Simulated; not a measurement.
**Puckered GeSe bilayer (AB) in a perpendicular field**

What dipole does a perpendicular field induce in the puckered GeSe bilayer (AB), and does the gap follow? A positive field points along +c.

Program: an electronic-structure code. Level of theory: plane-wave DFT, PBE-D3(BJ), built-in PAW, in the first sound run; inputs show where later runs differ. Results are calculated unless marked as measured.

### 1. Set-up

The cell holds 8 atoms: 4 Ge and 4 Se. Its edges and angles: a = 4.260 Å, b = 3.980 Å, c = 47.392 Å, α = 90.0°, β = 90.0°, γ = 90.0°. Regions: layer 1: puckered GeSe, 4 atoms (2 Ge and 2 Se); layer 2: puckered GeSe, 4 atoms (2 Ge and 2 Se). Vacuum lies along c.

### 2. Relaxing the slab

The starting cell is a guess, so the in-plane lattice and the atoms are relaxed first, with the slab cut off from its images along the normal.

Input file input.yaml:

```yaml
crystal:
  lattice:
    - [4.26, 0.0, 0.0]
    - [0.0, 3.98, 0.0]
    - [0.0, 0.0, 47.3920000006]
  atoms:
    - { symbol: Ge, position: [0.06, 0.0, 0.4135719109] }
    - { symbol: Se, position: [0.44, 0.5, 0.4156819716] }
    - { symbol: Se, position: [0.94, 0.0, 0.4662390277] }
    - { symbol: Ge, position: [0.56, 0.5, 0.4683490885] }
    - { symbol: Ge, position: [0.06, 0.5, 0.5316509115] }
    - { symbol: Se, position: [0.44, 0.0, 0.5337609723] }
    - { symbol: Se, position: [0.94, 0.5, 0.5843180284] }
    - { symbol: Ge, position: [0.56, 0.0, 0.5864280891] }
  periodic: [true, true, false]
kpoints:
  mp_grid: { grid: [8, 8, 1] }
hamiltonian:
  xc: pbe
  dispersion: d3bj
scf:
  occupations: { method: fermi_dirac, width: 0.05 }
  convergence: { dr2_threshold: 1.0e-09 }
relax:
  f_tol: 0.004
  max_steps: 90
  cell: {}
output:
  write_potential: true
  write_density: true
  volumetric_format: npy
```

Started as:

```sh
dft run input.yaml --threads 4 --pin off --max-ram 12288MiB --backend cpu --events-out ev --progress --plain --runs-dir out
```

Numbers of over 12 decimals in the logs are rounded to 6 here.

The program printed:

```text
Warning: relax.cell: scf.convergence.dr2_threshold = 1e-9 eV is looser than the 2.41729187573e-10 eV advised for a relaxation that steers and ends on the stress (1e-10 eV for each atom of the cell: 8, times the square of relax.cell.stress_2d_tol = 0.05 N/m over 18.2 Å (the atoms' height at the walk's start and 5 Å past either face), 2.748e-2 GPa, over a crystal's default 0.05). What an SCF threshold leaves in a stress goes as its square root, and in the free energy as the threshold itself, and one threshold admits the most on a small cell: [figures from the program's tests cut] Set scf.convergence.dr2_threshold to 2.41729187573e-10 eV or tighter. [rest of the remark cut]
Engine: dft, aarch64-unknown-linux-gnu
Pseudopotentials: kind: paw
Pseudopotential: Ge, paw, valence charge 14, recommended cutoff 420 eV (normal), Ge.paw
Pseudopotential: Se, paw, valence charge 16, recommended cutoff 420 eV (normal), Se.paw
Functional definition: PBE
  parameter kappa = 0.804
  parameter beta = 0.066725
  exchange = pbe_x(kappa = kappa, mu = beta*pi^2/3)
  correlation = pbe_c(beta = beta)
Crystal: 8 atoms, lattice volume = 803.522 Å³
Basis set: ecut = 420 eV, 15757 PW (Γ), exchange–correlation on 60×54×640 points (8 copies of the dense FFT grid, shifted against one another)
Bands: 72, of which v1, the nominal top of the filled ones, is band 60 counted from 1 (59 counted from 0)
Symmetry: 4 space group operations
Space group: Pmc21 (ITA 26), of the structure as read, at distance tolerance 9.3e-5 Å
k-points: 25 of 64 (time reversal used)
Non-local potential: Ge, projectors of the file, l = 0: 2, l = 1: 2, l = 2: 3, l = 3: 1
Non-local potential: Se, projectors of the file, l = 0: 2, l = 1: 2, l = 2: 3, l = 3: 1
PAW form: soft (Blöchl's): semilocal exchange-correlation on the pseudo side does not see the compensation charge
PAW one-centre angular grid: Ge, 590 points (default); XC on 64 Gauss nodes
PAW one-centre angular grid: Se, 590 points (default); XC on 64 Gauss nodes
Initial density: superposition of atomic densities (neutral atoms: chi_scale 0, normalization atom), corrected by the library's trained network
Initial wavefunctions: pseudopotential atomic-orbital guess
Functional: x = pbe(κ = 0.804, μ = 0.219515), c = pbe(β = 0.066725)
SCF iter   1: F=—  HF=-39060.154143 eV  |F-HF|=—  |Δ(HF+E_count)|=         —  Δρ=9.93e-4  dr2=3.06e-2  ethr=1.77e-3  ⟨swp⟩=10.1  Hψ=8078  notcnv=0  defer=20
preconditioner: auto → Resta (q_TF=auto, 1.987 Å⁻¹)  ε∞=1.8  [insulator: Δε(μ)=1.312 eV  Ē_g=9.125 eV  σ=0.050 eV  W_gap=1.00  n_scr=108 (ndim 8)  ℏωp=8.3 eV  f_vac=0.746  D(μ)=0.00/eV (n_scr^D=0)  ε∞_Penn≈1.8  vacuum switching on, ρ_ref=6.0e-3 e/Å³]
SCF iter   2: F=—  HF=-39060.148513 eV  |F-HF|=—  |Δ(HF+E_count)|=   5.63e-3  Δρ=7.24e-4  dr2=4.64e-2  ethr=2.55e-5  ⟨swp⟩=3.8  Hψ=4122  notcnv=0  defer=99
SCF iter   3: F=—  HF=-39060.144162 eV  |F-HF|=—  |Δ(HF+E_count)|=   4.35e-3  Δρ=3.81e-4  dr2=4.96e-3  ethr=2.55e-5  ⟨swp⟩=2.2  Hψ=2130  notcnv=0  defer=99
SCF iter   4: F=—  HF=-39060.144097 eV  |F-HF|=—  |Δ(HF+E_count)|=   6.55e-5  Δρ=1.40e-4  dr2=3.17e-4  ethr=4.13e-6  ⟨swp⟩=2.4  Hψ=1963  notcnv=0  defer=99
SCF iter   5: F=—  HF=-39060.144204 eV  |F-HF|=—  |Δ(HF+E_count)|=   1.07e-4  Δρ=3.35e-5  dr2=1.54e-5  ethr=2.64e-7  ⟨swp⟩=3.0  Hψ=2520  notcnv=0  defer=99
SCF iter   6: F=—  HF=-39060.144197 eV  |F-HF|=—  |Δ(HF+E_count)|=   6.87e-6  Δρ=1.26e-5  dr2=1.13e-6  ethr=1.29e-8  ⟨swp⟩=3.4  Hψ=3207  notcnv=0  defer=99
SCF iter   7: F=—  HF=-39060.144266 eV  |F-HF|=—  |Δ(HF+E_count)|=   6.90e-5  Δρ=3.80e-6  dr2=1.59e-7  ethr=9.38e-10  ⟨swp⟩=3.0  Hψ=3387  notcnv=0  defer=99
SCF iter   8: F=—  HF=-39060.144266 eV  |F-HF|=—  |Δ(HF+E_count)|=   1.58e-7  Δρ=9.10e-7  dr2=6.38e-9  ethr=1.33e-10  ⟨swp⟩=3.0  Hψ=3340  notcnv=0  defer=99
SCF iter   9: F=-39060.144266 eV  HF=-39060.144266 eV  |F-HF|=9.80e-9  |Δ(HF+E_count)|=   1.47e-8  Δρ=3.31e-7  dr2=6.05e-10  ethr=1.00e-12  ⟨swp⟩=11.1  Hψ=11880  notcnv=0
SCF 1 converged in 9 iterations: F = -39060.144266 eV  dr2 = 6.05e-10
  greatest PAW one-centre occupation: 1.000 electrons in one spin orbital (limit 2), on the Se atom at site 2 (counted from 0), in its partial waves of l = 2
relax step   1: F+E_penalty+E_count = -39060.14426608 eV  Δ(F+E_penalty+E_count) = +0.000e0 eV  max|allowed force component| = 5.011e-1 eV/Å  Δτ_max = 0.0000 Å  P = +1.798 N/m  Ω = 803.522 Å³  fix = [c, alpha, beta]  reactions: c +0.000 N/m  (9 SCF iters, accepted)
Crystal: 8 atoms, lattice volume = 793.236 Å³
Basis set: ecut = 420 eV, 15569 PW (Γ), exchange–correlation on 60×54×640 points (8 copies of the dense FFT grid, shifted against one another)
Initial density: handed on by an earlier stage of this run
Initial wavefunctions: those handed on with the density
iter 1 solved again at ethr=1.07e-4 eV; its pass at ethr=3.10e-3 eV (dr2=1.29e-1 eV) is discarded
SCF iter   1: F=—  HF=-39060.184322 eV  |F-HF|=—  |Δ(HF+E_count)|=         —  Δρ=4.48e-3  dr2=1.29e-1  ethr=1.07e-4  ⟨swp⟩=3.5  Hψ=9669  notcnv=0
preconditioner: auto → Resta (q_TF=auto, 1.992 Å⁻¹)  ε∞=1.8  [insulator: Δε(μ)=1.036 eV  Ē_g=9.082 eV  σ=0.050 eV  W_gap=1.00  n_scr=106 (ndim 8)  ℏωp=8.3 eV  f_vac=0.753  D(μ)=0.00/eV (n_scr^D=0)  ε∞_Penn≈1.8  vacuum switching on, ρ_ref=6.0e-3 e/Å³]
SCF iter   2: F=—  HF=-39060.168823 eV  |F-HF|=—  |Δ(HF+E_count)|=   1.55e-2  Δρ=2.22e-3  dr2=3.02e-2  ethr=1.07e-4  ⟨swp⟩=3.2  Hψ=2606  notcnv=0
SCF iter   3: F=—  HF=-39060.175312 eV  |F-HF|=—  |Δ(HF+E_count)|=   6.49e-3  Δρ=1.20e-3  dr2=7.05e-2  ethr=2.52e-5  ⟨swp⟩=4.7  Hψ=4412  notcnv=0  recentre
SCF iter   4: F=—  HF=-39060.169045 eV  |F-HF|=—  |Δ(HF+E_count)|=   6.27e-3  Δρ=3.53e-4  dr2=5.99e-3  ethr=2.52e-5  ⟨swp⟩=3.0  Hψ=2472  notcnv=0  defer=33
SCF iter   5: F=—  HF=-39060.168533 eV  |F-HF|=—  |Δ(HF+E_count)|=   5.12e-4  Δρ=1.35e-4  dr2=1.06e-4  ethr=4.99e-6  ⟨swp⟩=2.7  Hψ=2353  notcnv=0  defer=37
SCF iter   6: F=—  HF=-39060.168564 eV  |F-HF|=—  |Δ(HF+E_count)|=   3.13e-5  Δρ=3.55e-5  dr2=8.54e-6  ethr=8.87e-8  ⟨swp⟩=3.1  Hψ=3083  notcnv=0  defer=37
SCF iter   7: F=—  HF=-39060.168647 eV  |F-HF|=—  |Δ(HF+E_count)|=   8.26e-5  Δρ=8.44e-6  dr2=5.04e-7  ethr=7.12e-9  ⟨swp⟩=3.0  Hψ=3376  notcnv=0  defer=37
SCF iter   8: F=—  HF=-39060.168647 eV  |F-HF|=—  |Δ(HF+E_count)|=   3.29e-7  Δρ=2.67e-6  dr2=5.86e-8  ethr=4.20e-10  ⟨swp⟩=3.0  Hψ=3194  notcnv=0  defer=37
SCF iter   9: F=—  HF=-39060.168647 eV  |F-HF|=—  |Δ(HF+E_count)|=   9.72e-8  Δρ=7.91e-7  dr2=4.39e-9  ethr=4.88e-11  ⟨swp⟩=3.2  Hψ=3176  notcnv=0  defer=37
[...]
relax step   8: F+E_penalty+E_count = -39060.26597241 eV  Δ(F+E_penalty+E_count) = -6.339e-5 eV  max|allowed force component| = 9.214e-4 eV/Å  Δτ_max = 0.0024 Å  P = +0.006 N/m  Ω = 803.742 Å³  energy of the carried Pulay correction = -6.061e-6 eV  fix = [c, alpha, beta]  reactions: c +0.000 N/m  (6 SCF iters, accepted)
Initial wavefunctions: pseudopotential atomic-orbital guess (no wavefunctions were taken with the density)
iter 1 solved again at ethr=2.74e-7 eV; its pass at ethr=3.10e-3 eV (dr2=3.29e-4 eV) is discarded
SCF iter   1: F=—  HF=-39060.248004 eV  |F-HF|=—  |Δ(HF+E_count)|=         —  Δρ=2.24e-4  dr2=9.27e-6  ethr=2.74e-7  ⟨swp⟩=5.4  Hψ=13957  notcnv=0
preconditioner: auto → Resta (q_TF=auto, 1.987 Å⁻¹)  ε∞=1.8  [insulator: Δε(μ)=1.151 eV  Ē_g=8.991 eV  σ=0.050 eV  W_gap=1.00  n_scr=104 (ndim 8)  ℏωp=8.3 eV  f_vac=0.748  D(μ)=0.00/eV (n_scr^D=0)  ε∞_Penn≈1.8  vacuum switching on, ρ_ref=5.9e-3 e/Å³]
SCF iter   2: F=—  HF=-39060.259611 eV  |F-HF|=—  |Δ(HF+E_count)|=   1.16e-2  Δρ=1.13e-4  dr2=3.35e-6  ethr=7.72e-9  ⟨swp⟩=4.1  Hψ=3801  notcnv=0  defer=1
SCF iter   3: F=—  HF=-39060.264929 eV  |F-HF|=—  |Δ(HF+E_count)|=   5.32e-3  Δρ=3.48e-5  dr2=8.24e-6  ethr=2.79e-9  ⟨swp⟩=3.2  Hψ=2668  notcnv=0  defer=5  recentre
SCF iter   4: F=—  HF=-39060.265898 eV  |F-HF|=—  |Δ(HF+E_count)|=   9.70e-4  Δρ=6.46e-6  dr2=1.48e-7  ethr=2.79e-9  ⟨swp⟩=2.6  Hψ=2321  notcnv=0  defer=7
SCF iter   5: F=—  HF=-39060.265985 eV  |F-HF|=—  |Δ(HF+E_count)|=   8.63e-5  Δρ=9.34e-7  dr2=5.92e-9  ethr=1.23e-10  ⟨swp⟩=3.1  Hψ=2557  notcnv=0  defer=7
iter 6 met the thresholds in force, and the SCF goes on: an eigenvalue changes by 11.45 meV, over its tolerance of 1.05 meV (output.eigenvalues, Limitations)
SCF iter   6: F=-39060.265989 eV  HF=-39060.265989 eV  |F-HF|=1.58e-7  |Δ(HF+E_count)|=   4.00e-6  Δρ=2.83e-7  dr2=6.10e-10  ethr=1.00e-12  ⟨swp⟩=18.2  Hψ=13704  notcnv=0
iter 7 met the thresholds in force, and the SCF goes on: an eigenvalue changes by 2.01 meV, over its tolerance of 1.03 meV (output.eigenvalues, Limitations)
SCF iter   7: F=-39060.265989 eV  HF=-39060.265989 eV  |F-HF|=4.50e-9  |Δ(HF+E_count)|=   1.54e-7  Δρ=8.38e-8  dr2=8.91e-11  ethr=1.00e-12  ⟨swp⟩=7.2  Hψ=9975  notcnv=0
Mixer restart at iter 7: flushing history
SCF iter   8: F=-39060.265989 eV  HF=-39060.265989 eV  |F-HF|=6.04e-10  |Δ(HF+E_count)|=   4.84e-9  Δρ=1.08e-7  dr2=2.77e-10  ethr=1.00e-12  ⟨swp⟩=6.6  Hψ=10052  notcnv=0
WARN: dispersion: an atom stands within reach of a switch of its C6 between two reference coordination numbers of its element: through that C6 alone, e_disp changes by 0.025 eV or more while the distances to its neighbours run over a stretch of 0.05 Å that contains this geometry (sites counted from 0 in the run's list of atoms or, in a supercell that it derives, in that cell's: here a list of 8) — site 3 (Ge): coordination number 3.248 (about 3.02 to 3.47 with every neighbour 0.05 Å farther or nearer), switch near 3.408 between the references 2.919 (weight 0.78) and 3.897 (weight 0.22), e_disp changing by some 0.03 eV; [rest of the remark cut]
SCF 9 converged in 8 iterations: F = -39060.265989 eV  dr2 = 2.77e-10
relax step   9: F+E_penalty+E_count = -39060.26598881 eV  Δ(F+E_penalty+E_count) = -1.640e-5 eV  max|allowed force component| = 9.209e-4 eV/Å  Δτ_max = 0.0000 Å  P = +0.006 N/m  Ω = 803.742 Å³  fix = [c, alpha, beta]  reactions: c +0.000 N/m  stress off target by 8.05e-3 N/m on what of the cell is left free  SCF on the basis re-selected at this cell (its energy is not comparable with the rows above)  (8 SCF iters)
basis re-selected at this cell: Δ(F+E_penalty+E_count) = -1.640e-5 eV, ΔP = -0.000 N/m vs the last step (what re-selecting the basis moved, of the pressure what is left beyond the Pulay correction that the steps carried, after the strain that the cell walked since its last selection, with what the two solves' SCF thresholds leave and, on support functions, any second-order correction that the steps lacked; it is no m [...]
dispersion: the relaxed geometry stands within reach of a switch of an atom's C6, across which e_disp changes (each atom's share, over what another start of this relaxation can change, by strains that relax.cell.fix and crystal.periodic leave, which move a neighbour at the mean distance by 0.05 Å at the most, and each atom moved with its periodic images by 0.025 Å at the most, and none along a coordinate that relax.c [...]
SCF converged after 8 iterations
an eigenvalue changed by more than its tolerance at an iteration that met the thresholds in force, so the SCF went on 2 times, its first undamped step at iteration 7: the last check found none over its tolerance
Free energy (F): -39060.265989 eV
Harris-Foulkes:  -39060.265989 eV  (|F-HF|=6.04e-10)
Internal energy: -39060.265987 eV  (E = F + TS)
E sigma→0 (E₀):  -39060.265988 eV
Entropy (-TS):   -0.000001 eV (-0.000 meV/atom)
Fermi energy:    -4.051627 eV
--- Per-component energies (eV) ---
  E_band       = -3657.174925
  E_kinetic    = 909.081264
  E_local      = -657445.991703  (includes V_loc(G=0)·N_el)
  E_nonlocal   = -726.478275
  E_hartree    = 327295.932095
  E_xc         = -716.823209
  E_vxc        = -646.965768  (∫ρ·V_xc dr)
  E_paw        = -15704.408720  (= ΣΔE_a)
  E_vpaw       = -338.685276  (= ΣTr[D̂ρ^β])
  E_aug_tail   = -0.001209  (compensation charges beyond the density's cutoff)
  E_ewald      = 307330.771591
  E_disp       = -2.347822  (pairwise vdW)
  E_smearing   = -0.000001  (= −TS)
  E_closure    = 0.000000  (closes the sum)
  Σ components = -39060.265989   (vs F -39060.265989, Δ=0.00e0)
--- Forces (eV/Å), atoms counted from 1 ---
  atom   1  Ge    -0.00031615    -0.00000000    -0.00087737
  atom   2  Se     0.00072912     0.00000000     0.00013435
  atom   3  Se     0.00050797     0.00000000     0.00030481
  atom   4  Ge    -0.00092094    -0.00000000     0.00037751
  atom   5  Ge    -0.00092094    -0.00000000    -0.00037751
  atom   6  Se     0.00050797     0.00000000    -0.00030481
  atom   7  Se     0.00072912     0.00000000    -0.00013435
  atom   8  Ge    -0.00031615    -0.00000000     0.00087737
  max |Σ_I F_I| component: 1.02e-8 eV/Å
--- 2D stress c σ (N/m, compression-positive) ---
        0.008050      -0.000000       0.000000
       -0.000000       0.003070       0.000000
        0.000000       0.000000       0.000000
  P = ½ c Tr σ = 0.0056 N/m
--- Band table (eV; the first three rows and the last of 25) ---
  k-point 0: bands = [... 56 lower, -6.4137, -6.2323, -5.2105, -5.1198, -3.3822, -2.0672, -1.8745, -1.8301, ... 8 higher]
  k-point 1: bands = [... 56 lower, -6.1351, -6.0624, -5.2066, -5.1432, -3.3698, -1.9883, -1.6605, -1.4253, ... 8 higher]
  k-point 2: bands = [... 56 lower, -5.8108, -5.7223, -5.3344, -5.2867, -3.2317, -2.7721, -2.5588, -2.0028, ... 8 higher]
  k-point 24: bands = [... 56 lower, -6.3198, -6.3198, -6.3095, -6.3095, -1.6252, -1.6252, -1.4650, -1.4650, ... 8 higher]
  the weakly bound empty levels are not read free of the cell's end (no_gap_told)
--- Relaxed structure (8 steps of the walk, 8 accepted, 1 SCFs on fresh bases) ---
  F+E_penalty+E_count = -39060.26598881 eV   max|allowed force component| = 9.209e-4 eV/Å   (the final SCF, on the basis selected at the relaxed cell)
  cell:  # Å, volume = 803.7421 Å³
    - [4.315874, 0.0, 0.0]
    - [0.0, 3.929551, 0.0]
    - [0.0, 0.0, 47.3920000006]
  atoms:
    - { symbol: Ge, position: [0.045945, 0, 0.414846] }
    - { symbol: Se, position: [0.452434, 0.500000, 0.415204] }
    - { symbol: Se, position: [0.953618, 0, 0.467677] }
    - { symbol: Ge, position: [0.548002, 0.500000, 0.468514] }
    - { symbol: Ge, position: [0.048002, 0.500000, 0.531486] }
    - { symbol: Se, position: [0.453618, 0, 0.532323] }
    - { symbol: Se, position: [0.952434, 0.500000, 0.584796] }
    - { symbol: Ge, position: [0.545945, 0, 0.585154] }
```

It took 5.9 min on 4 threads of Arm Neoverse V1, shared host; peak memory 2 GiB.

Relaxation path:

| step | energy less that of the first step (eV) | largest force component (eV/Å) | volume (Å³) |
| --- | --- | --- | --- |
| 1 | 0.0000 | 0.5011 | 803.52 |
| 2 | -0.0244 | 0.3594 | 793.24 |
| 3 | -0.1100 | 0.1094 | 797.12 |
| 4 | -0.1129 | 0.0965 | 798.62 |
| 5 | -0.1208 | 0.0367 | 803.40 |
| 6 | -0.1215 | 0.0138 | 804.62 |
| 7 | -0.1216 | 0.0114 | 802.93 |
| 8 | -0.1217 | 0.0009 | 803.74 |
| 9* | -0.1217 | 0.0009 | 803.74 |

Relaxation steps marked * repeat the geometry before them on a plane-wave basis chosen anew for their cell, so energy and pressure can jump there.

Forces are held to the 4 operations that the run works with; a distortion that breaks them can't arise in this run.

| cell as run | before | after | change |
| --- | --- | --- | --- |
| a (Å) | 4.260 | 4.316 | +1.3 % |
| b (Å) | 3.980 | 3.930 | -1.3 % |

The atoms that moved most (Å, along periodic axes as changes of fractional coordinates times the final cell, across vacuum about the mean position):

| atom | dx | dy | dz | length |
| --- | --- | --- | --- | --- |
| Se3 | 0.059 | 0.000 | 0.068 | 0.090 |
| Se6 | 0.059 | 0.000 | -0.068 | 0.090 |
| Ge1 | -0.061 | 0.000 | 0.060 | 0.086 |
| Ge8 | -0.061 | 0.000 | -0.060 | 0.086 |
| Se2 | 0.054 | 0.000 | -0.023 | 0.058 |
| Se7 | 0.054 | 0.000 | 0.023 | 0.058 |
| Ge5 | -0.052 | 0.000 | -0.008 | 0.052 |
| Ge4 | -0.052 | 0.000 | 0.008 | 0.052 |

The lattice constant a goes from 4.260 to 4.316 Å.

(Part 1 of 4 ends here.)

[Logs are printed without paths, hosts, clocks, repeated set-up lines and the standing remarks that a program may print on its own settings, such as how far it seeks lower states.]

[Hosts, paths, dates, database ids (printed as entryN), source tags and the programs' standing remarks are cut or masked in the printed files.]

[Maps of the electrostatic potential energy from the program leave out the sawtooth potential of an applied field or a dipole correction, so their vacuum need not be flat; planar profiles and work functions include it.]
